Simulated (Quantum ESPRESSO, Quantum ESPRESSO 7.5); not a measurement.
## Thickness dependence of 2H-MoSSe

Aim: screening, gap and ionisation potential of 2H-MoSSe against the number of layers.

Program: Quantum ESPRESSO 7.5. Level of theory: plane-wave DFT, PBE, GBRV ultrasoft pseudopotentials (geometry by pw.x at PBE-D3(BJ), GBRV ultrasoft). Results are calculated unless marked as measured.

### 1. Starting point

The cell holds 3 atoms: 1 Se, 1 Mo and 1 S. Cell: a = 3.250 Å, b = 3.250 Å, c = 20.393 Å, α = 90.0°, β = 90.0°, γ = 120.0°. It derives from MoSSe. Vacuum lies along c.

This sheet is a model structure: its symmetry is held, and its stability is not tested here.

### 2. Variable-cell relaxation, 1 layer

Cell and atoms are relaxed with a D3(BJ) correction; only the in-plane cell moves (cell_dofree = 2Dxy), and the cutoff is raised for the stress.

Contents of n1.relax.in:

```
&control
  prefix = 'n1.relax'
  outdir = './out'
  pseudo_dir = './pseudo'
  nstep = 50
  forc_conv_thr = 0.0004
  calculation = 'vc-relax'
  etot_conv_thr = 1e-06
/
&system
  ibrav = 0
  nat = 3
  ntyp = 3
  ecutwfc = 50
  ecutrho = 250
  vdw_corr = 'grimme-d3'
  dftd3_version = 4
  occupations = 'smearing'
  smearing = 'fd'
  degauss = 0.004
/
&electrons
  conv_thr = 1e-09
  mixing_beta = 0.4
  electron_maxstep = 120
  mixing_mode = 'plain'
/
&ions
/
&cell
  cell_dofree = '2Dxy'
  press_conv_thr = 0.3
/
ATOMIC_SPECIES
  Se  78.9710  se_pbe_v1.uspp.F.UPF
  Mo  95.9500  mo_pbe_v1.uspp.F.UPF
  S   32.0600  s_pbe_v1.4.uspp.F.UPF
CELL_PARAMETERS angstrom
  3.25000000000000 0.00000000000000 0.00000000000000
  -1.62500000000000 2.81458256229943 0.00000000000000
  0.00000000000000 0.00000000000000 20.39307137824131
ATOMIC_POSITIONS crystal
  Se  0.333333333333 0.666666666667 0.416808230715
  Mo  0.000000000000 0.000000000000 0.505486656471
  S   0.333333333333 0.666666666667 0.583191769285
K_POINTS automatic
  12 12 1 0 0 0
```

The run is started by

```console
$ OMP_NUM_THREADS=1 mpirun -n 4 pw.x -nk 4 -in n1.relax.in > n1.relax.out
```

Output:

```text
Program PWSCF v.7.5 starts
[citation notice left out]

     Parallel version (MPI & OpenMP), running on       4 processor cores
     Number of MPI processes:                 4
     Threads/MPI process:                     1

     MPI processes distributed on     1 nodes
[...]
Current dimensions of program PWSCF are:
     Max number of different atomic species (ntypx) = 10
     Max number of k-points (npk) =  40000
     Max angular momentum in pseudopotentials (lmaxx) =  4
     Message from routine setup:
     using ibrav=0 with symmetry is DISCOURAGED, use correct ibrav instead

     K-points division:     npool     =       4
     Subspace diagonalization in iterative solution of the eigenvalue problem:
     a serial algorithm will be used

     G-vector sticks info
     --------------------
     sticks:   dense  smooth     PW     G-vecs:    dense   smooth      PW
     Sum         649     511    163                84205    60107    9917

     Using Slab Decomposition

     bravais-lattice index     =            0
     lattice parameter (alat)  =       6.1416  a.u.
     unit-cell volume          =    1258.8576 (a.u.)^3
     number of atoms/cell      =            3
     number of atomic types    =            3
     number of electrons       =        26.00
     number of Kohn-Sham states=           17
     kinetic-energy cutoff     =      50.0000  Ry
     charge density cutoff     =     250.0000  Ry
     scf convergence threshold =      1.0E-09
     mixing beta               =       0.4000
     number of iterations used =            8  plain     mixing
     energy convergence thresh.=      1.0E-06
     force convergence thresh. =      4.0E-04
     press convergence thresh. =      3.0E-01
     Exchange-correlation=  SLA  PW   PBX  PBC
                           (   1   4   3   4   0   0   0)
     nstep                     =           50

     celldm(1)=   6.141610  celldm(2)=   0.000000  celldm(3)=   0.000000
     celldm(4)=   0.000000  celldm(5)=   0.000000  celldm(6)=   0.000000

     crystal axes: (cart. coord. in units of alat)
               a(1) = (   1.000000   0.000000   0.000000 )
               a(2) = (  -0.500000   0.866025   0.000000 )
               a(3) = (   0.000000   0.000000   6.274791 )

     reciprocal axes: (cart. coord. in units 2 pi/alat)
               b(1) = (  1.000000  0.577350 -0.000000 )
               b(2) = (  0.000000  1.154701  0.000000 )
               b(3) = (  0.000000 -0.000000  0.159368 )

     PseudoPot. # 1 for Se read from file:
     ./pseudo/se_pbe_v1.uspp.F.UPF
     Pseudo is Ultrasoft + core correction, Zval =  6.0
     Generated by new atomic code, or converted to UPF format
     Using radial grid of  877 points,  6 beta functions with:
                l(1) =   0
                l(2) =   0
                l(3) =   1
                l(4) =   1
                l(5) =   2
                l(6) =   2
     Q(r) pseudized with  8 coefficients,  rinner =    1.300   1.300   1.300
                                                       1.300   1.300

     PseudoPot. # 2 for Mo read from file:
     ./pseudo/mo_pbe_v1.uspp.F.UPF
     Pseudo is Ultrasoft + core correction, Zval = 14.0
     Generated by new atomic code, or converted to UPF format
     Using radial grid of  889 points,  6 beta functions with:
                l(1) =   0
                l(2) =   0
                l(3) =   1
                l(4) =   1
                l(5) =   2
                l(6) =   2
     Q(r) pseudized with  6 coefficients,  rinner =    1.000   1.000   1.000
                                                       1.000   1.000

     PseudoPot. # 3 for S  read from file:
     ./pseudo/s_pbe_v1.4.uspp.F.UPF
     Pseudo is Ultrasoft + core correction, Zval =  6.0
     Generated by new atomic code, or converted to UPF format
     Using radial grid of  907 points,  6 beta functions with:
                l(1) =   0
                l(2) =   0
                l(3) =   1
                l(4) =   1
                l(5) =   2
                l(6) =   2
     Q(r) pseudized with  8 coefficients,  rinner =    1.300   1.300   1.300
                                                       1.300   1.300

     atomic species   valence    mass     pseudopotential
     Se                6.00    78.97100     Se( 1.00)
     Mo               14.00    95.95000     Mo( 1.00)
     S                 6.00    32.06000     S ( 1.00)

      6 Sym. Ops. (no inversion) found

   Cartesian axes

     site n.     atom                  positions (alat units)
         1        Se     tau(   1) = (  -0.0000000   0.5773503   2.6153846  )
         2        Mo     tau(   2) = (   0.0000000   0.0000000   3.1718232  )
         3        S      tau(   3) = (  -0.0000000   0.5773503   3.6594066  )

     --------------------------------------------
     DFT-D3 Dispersion Correction (3-body terms):
     --------------------------------------------
       Reference C6 values for interpolation:

         atom   Coordination number   C6
         S          0.000           268.01
         S          0.995           261.99
         S          1.990           251.62
         Se         0.000           427.35
         Se         0.990           427.57
         Se         1.981           421.05
         Mo         0.000          1691.79
         Mo         1.942          1004.01
         Mo        11.056           674.22

       Values used:

         atom   Coordination number  R0_AB[au]  C6      C8
         Se         4.065            3.332    421.05  29958.36
         Mo         9.346            3.547    674.22  77634.20
         S          3.467            3.128    251.62  12327.25

         Molecular C6 ( Ry / a.u.^6 ) =      3883.02

     number of k points=    19  Fermi-Dirac smearing, width (Ry)=  0.0040
                       cart. coord. in units 2pi/alat
        k(    1) = (   0.0000000   0.0000000   0.0000000), wk =   0.0138889
        k(    2) = (   0.0000000   0.0962250   0.0000000), wk =   0.0833333
        k(    3) = (   0.0000000   0.1924501   0.0000000), wk =   0.0833333
        k(    4) = (   0.0000000   0.2886751   0.0000000), wk =   0.0833333
        k(    5) = (   0.0000000   0.3849002   0.0000000), wk =   0.0833333
        k(    6) = (   0.0000000   0.4811252   0.0000000), wk =   0.0833333
        k(    7) = (   0.0000000  -0.5773503   0.0000000), wk =   0.0416667
        k(    8) = (   0.0833333   0.1443376   0.0000000), wk =   0.0833333
        k(    9) = (   0.0833333   0.2405626   0.0000000), wk =   0.1666667
        k(   10) = (   0.0833333   0.3367877   0.0000000), wk =   0.1666667
[...]
negative rho (up, down):  2.551E-03 0.000E+00

[...]
End of self-consistent calculation

[...]
the Fermi energy is     0.1224 ev

!    total energy              =    -207.28337618 Ry
     estimated scf accuracy    <          3.6E-10 Ry
     smearing contrib. (-TS)   =      -0.00000000 Ry
     internal energy E=F+TS    =    -207.28337617 Ry

     The total energy is F=E-TS. E is the sum of the following terms:
     one-electron contribution =   -1098.40517674 Ry
     hartree contribution      =     549.98089103 Ry
     xc contribution           =     -57.53709910 Ry
     ewald contribution        =     398.74975933 Ry
     DFT-D3 Dispersion         =      -0.07175069 Ry

     convergence has been achieved in   9 iterations

     negative rho (up, down):  2.551E-03 0.000E+00

     Forces acting on atoms (cartesian axes, Ry/au):

     atom    1 type  1   force =     0.00000000    0.00000000    0.01307388
     atom    2 type  2   force =     0.00000000    0.00000000    0.00067773
     atom    3 type  3   force =     0.00000000    0.00000000   -0.01375161

     Total force =     0.018987     Total SCF correction =     0.000066

     Computing stress (Cartesian axis) and pressure

     negative rho (up, down):  2.551E-03 0.000E+00
          total   stress  (Ry/bohr**3)                   (kbar)     P=       -6.97
  -0.00003725   0.00000000   0.00000000           -5.48        0.00        0.00
   0.00000000  -0.00003725   0.00000000            0.00       -5.48        0.00
   0.00000000   0.00000000  -0.00006757            0.00        0.00       -9.94

     Energy error            =      3.6E-03 Ry
     Gradient error          =      1.4E-02 Ry/Bohr
     Cell gradient error     =      5.5E+00 kbar

     number of scf cycles    =   3
     number of bfgs steps    =   2

     enthalpy           old  =    -207.2797267035 Ry
     enthalpy           new  =    -207.2833761774 Ry

     CASE: enthalpy          _new < enthalpy          _old

     new trust radius        =       0.0376236979 bohr
     new conv_thr            =       0.0000000003 Ry

     new unit-cell volume =   1234.39011 a.u.^3 (   182.91774 Ang^3 )
     density =      1.87899 g/cm^3

CELL_PARAMETERS (angstrom)
   3.218261141   0.000000000   0.000000000
  -1.609130571   2.787095904   0.000000000
   0.000000000   0.000000000  20.393071378

ATOMIC_POSITIONS (crystal)
Se               0.3333333333        0.6666666667        0.4210665469
Mo               0.0000000000        0.0000000000        0.5046607916
S                0.3333333333        0.6666666667        0.5797593180

[...]
NEW-OLD atomic charge density approx. for the potential
     New effective cutoffs (rho, wfc):  254.58   50.96

     negative rho (up, down):  2.511E-03 0.000E+00

     total cpu time spent up to now is       65.8 secs

     per-process dynamical memory:    83.7 Mb

[...]
!    total energy              =    -207.28393639 Ry
[...]
Total force =     0.002800     Total SCF correction =     0.000038
[...]
number of bfgs steps    =   3
[...]
new trust radius        =       0.0038390927 bohr
[...]
!    total energy              =    -207.28394285 Ry
[...]
Total force =     0.000339     Total SCF correction =     0.000031
[...]
number of bfgs steps    =   4
[...]
new trust radius        =       0.0004459817 bohr
[...]
!    total energy              =    -207.28394328 Ry
[...]
Total force =     0.000181     Total SCF correction =     0.000001
[...]
number of bfgs steps    =   5
[...]
new trust radius        =       0.0004905799 bohr
[...]
!    total energy              =    -207.28394363 Ry
[...]
Total force =     0.000224     Total SCF correction =     0.000006
[...]
Self-consistent Calculation

     iteration #  1     ecut=    50.00 Ry     beta= 0.40
     Davidson diagonalization with overlap
     ethr =  1.00E-06,  avg # of iterations = 13.4

     negative rho (up, down):  2.723E-03 0.000E+00

     total cpu time spent up to now is      138.8 secs

     total energy              =    -207.20869536 Ry
     estimated scf accuracy    <       0.21541422 Ry

[...]
iteration # 14     ecut=    50.00 Ry     beta= 0.40
[...]
negative rho (up, down):  2.710E-03 0.000E+00

[...]
End of self-consistent calculation

          k = 0.0000 0.0000 0.0000 (  7311 PWs)   bands (ev):

   -61.4917 -35.6500 -35.4324 -35.4324 -14.9682 -13.6616  -6.2175  -3.1033
    -3.1033  -2.6572  -1.8190  -1.8190  -0.7537   2.2119   2.2119   2.5547
     2.5547

          k =-0.0000 0.0972 0.0000 (  7308 PWs)   bands (ev):

   -61.4896 -35.6454 -35.4551 -35.4376 -14.8670 -13.6113  -6.0981  -3.3848
    -3.0239  -2.8474  -1.9563  -1.7543  -0.7803   2.0286   2.1456   2.2943
     2.4957

          k =-0.0000 0.1943 0.0000 (  7332 PWs)   bands (ev):

   -61.4837 -35.6330 -35.5166 -35.4517 -14.5771 -13.4682  -5.7882  -3.9554
    -3.3669  -2.8866  -2.1858  -1.8160  -0.9652   1.4780   1.9459   2.0450
     2.7874

          k =-0.0000 0.2915 0.0000 (  7366 PWs)   bands (ev):

   -61.4756 -35.6160 -35.5997 -35.4709 -14.1429 -13.2574  -5.5184  -4.4768
    -4.0621  -3.0388  -2.1145  -2.0561  -1.3571   1.2589   1.7209   2.2052
     3.1490

          k =-0.0000 0.3887 0.0000 (  7390 PWs)   bands (ev):

   -61.4675 -35.6817 -35.5988 -35.4900 -13.6475 -13.0239  -5.7688  -4.8544
    -4.5078  -3.3402  -2.4001  -1.7106  -1.6024   1.4220   1.5238   2.6473
     3.4045

          k =-0.0000 0.4859 0.0000 (  7396 PWs)   bands (ev):

   -61.4616 -35.7411 -35.5863 -35.5039 -13.2289 -12.8320  -6.2482  -5.3462
    -4.5568  -3.5592  -2.5564  -1.4622  -1.4488   1.4883   1.7277   2.9742
     3.5375

[...]
the Fermi energy is     0.1516 ev

!    total energy              =    -207.28393784 Ry
     estimated scf accuracy    <          5.1E-12 Ry
     smearing contrib. (-TS)   =      -0.00000000 Ry
     internal energy E=F+TS    =    -207.28393783 Ry

     The total energy is F=E-TS. E is the sum of the following terms:
     one-electron contribution =   -1108.01209787 Ry
     hartree contribution      =     554.79969846 Ry
     xc contribution           =     -57.57598058 Ry
     ewald contribution        =     403.57686200 Ry
     DFT-D3 Dispersion         =      -0.07241985 Ry

     convergence has been achieved in  14 iterations

     negative rho (up, down):  2.710E-03 0.000E+00

     Forces acting on atoms (cartesian axes, Ry/au):

     atom    1 type  1   force =     0.00000000    0.00000000   -0.00002446
     atom    2 type  2   force =     0.00000000   -0.00000000   -0.00016334
     atom    3 type  3   force =     0.00000000   -0.00000000    0.00018780

     Total force =     0.000250     Total SCF correction =     0.000005

     Computing stress (Cartesian axis) and pressure

     negative rho (up, down):  2.710E-03 0.000E+00
          total   stress  (Ry/bohr**3)                   (kbar)     P=       -0.20
  -0.00000181   0.00000000  -0.00000000           -0.27        0.00       -0.00
  -0.00000000  -0.00000181   0.00000000           -0.00       -0.27        0.00
  -0.00000000   0.00000000  -0.00000036           -0.00        0.00       -0.05

[...]
=------------------------------------------------------------------------------=
   JOB DONE.
=------------------------------------------------------------------------------=
[...]
```

It took 2.7 min on 4 MPI ranks of Arm Neoverse V1, shared host; peak memory 0.69 GiB; 11 min of CPU time.

Step by step:

| step | energy less that of the first step (eV) | largest force (eV/Å) | volume (Å³) |
| --- | --- | --- | --- |
| 1 | 0.0000 | 1.5485 | 186.54 |
| 2 | -0.0789 | 0.9997 | 185.29 |
| 3 | -0.1286 | 0.3536 | 183.83 |
| 4 | -0.1362 | 0.0552 | 182.92 |
| 5 | -0.1363 | 0.0064 | 182.96 |
| 6 | -0.1363 | 0.0036 | 182.94 |
| 7 | -0.1363 | 0.0045 | 182.92 |
| 8 | -0.1362 | 0.0048 | 182.92 |

| cell as run | before | after | change |
| --- | --- | --- | --- |
| a (Å) | 3.250 | 3.218 | -1.0 % |
| b (Å) | 3.250 | 3.218 | -1.0 % |

The atoms that moved most (Å, along periodic axes as changes of fractional coordinates times the final cell, across vacuum about the mean position):

| atom | dx | dy | dz | length |
| --- | --- | --- | --- | --- |
| Se1 | 0.000 | 0.000 | 0.085 | 0.085 |
| S3 | 0.000 | 0.000 | -0.069 | 0.069 |
| Mo2 | 0.000 | 0.000 | -0.016 | 0.016 |

The relaxed structure:

```xyz
3
Lattice="3.2182 0.0000 0.0000 -1.6091 2.7871 0.0000 0.0000 0.0000 20.3931" Properties=species:S:1:pos:R:3
Se    0.0000    1.8581    8.5845
Mo    0.0000    0.0000   10.2928
S     0.0000    1.8581   11.8242
```

 The last row is no step: it is a fresh SCF in the final cell with a new plane-wave basis, +0 meV from the row before.

This step gave:

- free energy: -2820.2416 eV
- Fermi energy: 0.1516 eV

(Continued in part 2 of 8.)

[Logs are printed without paths, hosts, clocks, repeated set-up lines and the standing remarks that a program may print on its own settings, such as how far it seeks lower states.]

[Hosts, paths, dates, database ids (printed as entryN), source tags and the programs' standing remarks are cut or masked in the printed files.]

[Maps of the electrostatic potential energy from the unnamed code leave out the sawtooth potential of an applied field or a dipole correction, so their vacuum need not be flat; planar profiles and work functions include it.]
